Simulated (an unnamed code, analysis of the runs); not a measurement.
# Scatterers in a linear Ir chain, part 3 of 3

Wanted: T(E), conductance and thermopower of the chain with each of a few defects.

unnamed code; DFT PBE, plane waves, PAW; relaxation of a chain's period (the session's first sound run).

So far. Step 9 (Relaxation of the scattering region): The largest force component on a free atom ends at 0.002 eV/Å, under the limit of 0.03. Na ends nearest to Ir at 2.68 Å and Ir at 2.68 Å. Step 10 (The open system): The conductance is 0.308 G₀, with 4 spin-up and 6 spin-down channels open in the lead. The lead's Hamiltonian steps by 82.0 meV, which the program calls too much for a lead. The largest term of the program's error estimate is 8 %.

### Step 11. Landauer integrals (continued)

The two levels move by half the bias each and T(E) is held rigid. Current from the zero-bias T(E) against bias:

```csv
bias (V),current from the zero-bias T(E) (μA)
0.000,0
0.100,2.39
0.200,4.77
0.300,7.16
0.400,9.55
0.500,12.0
0.600,14.4
0.700,16.8
0.800,19.2
0.900,21.6
1.000,23.9
1.100,26.2
1.200,28.5
1.300,30.7
1.400,32.9
1.500,35.1
1.600,37.3
1.700,39.5
1.800,41.8
1.900,44.1
2.000,46.5
```

The thermopower is -3.70 μV/K. The Lorenz ratio is 1.00, where the Wiedemann-Franz law gives 1. Moving the level by up to 0.1 eV either way gives -3.9 to -3.6 μV/K.

### Step 12. A repeat with changed settings: hamiltonian.dispersion = "d4"

This step: DFT PBE, plane waves, PAW; transmission of a junction in a chain; changed: hamiltonian.dispersion = "d4" (unnamed code).

System of this step: linear Ir chain, one atom moved sideways, not relaxed. The cell holds 12 atoms: 12 Ir. Cell: a = 7.500 Å, b = 7.500 Å, c = 27.396 Å, α = 90.0°, β = 90.0°, γ = 90.0°. Regions: held atoms, 8 atoms (8 Ir); free atoms, 4 atoms (4 Ir). Vacuum lies along a and b. The structure's axis is c.

The atoms of the transmission run (one atom moved sideways, not relaxed) are kept and the input is varied, to see whether the result depends on it. The ELF is not written this time.

input.yaml

```yaml
crystal:
  lattice:
    - [7.5, 0.0, 0.0]
    - [0.0, 7.5, 0.0]
    - [0.0, 0.0, 27.3960048445]
  atoms:
    - { symbol: Ir, position: [0.5, 0.5, 0.0], spin: 0.46 }
    - { symbol: Ir, position: [0.5, 0.5, 0.083333333], spin: 0.46 }
    - { symbol: Ir, position: [0.5, 0.5, 0.166666667], spin: 0.46 }
    - { symbol: Ir, position: [0.5, 0.5, 0.25], spin: 0.46 }
    - { symbol: Ir, position: [0.5, 0.5, 0.333333333], spin: 0.46 }
    - { symbol: Ir, position: [0.5, 0.5, 0.416666667], spin: 0.46 }
    - { symbol: Ir, position: [0.66, 0.5, 0.5], spin: 0.46 }
    - { symbol: Ir, position: [0.5, 0.5, 0.583333333], spin: 0.46 }
    - { symbol: Ir, position: [0.5, 0.5, 0.666666667], spin: 0.46 }
    - { symbol: Ir, position: [0.5, 0.5, 0.75], spin: 0.46 }
    - { symbol: Ir, position: [0.5, 0.5, 0.833333333], spin: 0.46 }
    - { symbol: Ir, position: [0.5, 0.5, 0.916666667], spin: 0.46 }
magnetization:
  spin_polarized: true
kpoints:
  mp_grid: { grid: [1, 1, 5] }
scf:
  occupations: { method: fermi_dirac, width: 0.05 }
hamiltonian:
  xc: pbe
  dispersion: d4
output:
  transmission:
    e_range: [-2, 2]
    de: 0.035
    kmesh: [1, 1]
    reduced_basis: true
    leads: [[11, 0]]
  dos: { projected: true, e_range: [-4, 3] }
  write_potential: true
  write_density: true
  volumetric_format: npy
```

On the command line:

```bash
$ dft run input.yaml --threads 4 --pin off --max-ram 8192MiB --backend cpu --events-out ev --progress --plain --runs-dir out
```

It took 2.1 min on 4 threads of Arm Neoverse V1, shared host; peak memory 4 GiB.

Numbers from this step:

| Item | Value |
| --- | --- |
| energy at zero smearing | -143178.9851 eV |
| total moment | 8.307 μB |
| absolute moment | 8.478 μB |
| transmission at the energy nearest the Fermi level, spin up | 1.339 |
| transmission at the energy nearest the Fermi level, spin down | 3.506 |
| step of the lead's Hamiltonian | 104.4 meV |
| conductance of the junction | 2.408 G₀ |

Table of transmission by energy, zero at the Fermi level:

```csv
energy (eV),spin up,spin down
-2.00,2.24,1.08
-1.90,2.53,1.20
-1.79,2.56,1.38
-1.69,2.63,1.55
-1.58,3.16,1.77
-1.48,3.02,2.08
-1.37,3.23,2.42
-1.23,3.52,2.78
-1.16,3.61,2.72
-1.12,3.61,2.67
-1.02,3.49,2.95
-0.92,3.51,2.99
-0.81,3.55,3.09
-0.70,3.32,3.10
-0.60,2.87,3.11
-0.49,2.41,3.15
-0.39,3.01,3.23
-0.28,2.30,3.36
-0.18,1.63,3.49
-0.07,1.41,3.58
-0.01,1.34,3.51
0.07,1.29,3.32
0.17,1.26,3.25
0.28,1.26,2.94
0.38,1.27,2.24
0.48,1.22,1.88
0.59,1.11,1.68
0.69,1.07,1.53
0.80,1.06,1.41
0.91,1.08,1.33
1.01,1.10,1.28
1.11,1.11,1.14
1.22,1.12,1.10
1.36,1.11,1.09
1.47,1.10,1.09
1.57,1.09,1.09
1.68,1.06,1.10
1.78,1.04,1.12
1.89,1.00,1.14
1.99,0.941,1.15
```

Table of open channels of the lead by energy, zero at the Fermi level:

```csv
energy (eV),spin up,spin down
-2.000,4,3
-1.790,4,4
-1.615,6,4
-1.405,6,4
-1.195,6,6
-0.985,6,6
-0.810,6,6
-0.600,6,6
-0.390,6,6
-0.215,6,6
-0.005,4,6
0.205,4,6
0.415,4,4
0.590,4,4
0.800,4,4
1.010,3,4
1.185,3,3
1.395,3,3
1.605,3,3
1.815,3,3
```

It took 2.1 min against 2.1 min for the run it varies, and the conductance is 2.41 G₀ against 2.41 G₀.

The total moment, absolute moment, transmission at the energy nearest the Fermi level, spin up and transmission at the energy nearest the Fermi level, spin down stay within 0.2 % plus 0.001 of the run it varies.

### Step 13. Summary of results

```yaml
conductance_of_the_perfect_wire: 5.00 G₀
conductance_one_atom_moved_sideways_not_relaxed: 2.41 G₀
thermopower_one_atom_moved_sideways_not_relaxed: 3.91 μV/K
spin_polarisation_of_t_at_the_fermi_level_one_atom_moved_sideways_not_relaxed: -44.7 %
conductance_two_ir_replaced_by_ni_3_periods_apart: 3.15 G₀
thermopower_two_ir_replaced_by_ni_3_periods_apart: 6.52 μV/K
conductance_one_ir_replaced_by_na: 0.308 G₀
thermopower_one_ir_replaced_by_na: -3.70 μV/K
```

What this shows: The lowest conductance comes with one Ir replaced by Na (0.308 G₀) and the highest with two Ir replaced by Ni, 3 periods apart (3.15 G₀). With one atom moved sideways, not relaxed, 48 % of the conductance of that run's own lead (5.00 G₀) is left. With two Ir replaced by Ni, 3 periods apart, 63 % of the conductance of that run's own lead (5.00 G₀) is left. With one Ir replaced by Na, 6 % of the conductance of that run's own lead (5.00 G₀) is left, so it blocks most of the current. Transport is coherent and elastic here: the atoms are frozen, so scattering by vibrations plays no part. The free region is short: held atoms still bear up to 2.2 eV/Å after a relaxation, and in that cell it isn't centred on the defect. Spin-orbit coupling is left out, which matters for the bands of heavy atoms. No search over magnetic orders was made; another may lie lower. In 4 runs the program finds the step of the lead's Hamiltonian too large, so longer leads may change the transmission. One term of the program's error estimate for a conductance, of a junction or of the perfect wire, reaches 24 % in this session. For the perfect chain only parallel moments were started; its antiparallel and spiral orders were not tested. The lead's cell of one atom keeps the chain straight and evenly spaced; a zigzag or dimerised form may lie lower.

[Logs are printed without paths, hosts, clocks, repeated set-up lines and the standing remarks that a program may print on its own settings, such as how far it seeks lower states.]

[Hosts, paths, dates, database ids (printed as entryN), source tags and the programs' standing remarks are cut or masked in the printed files.]
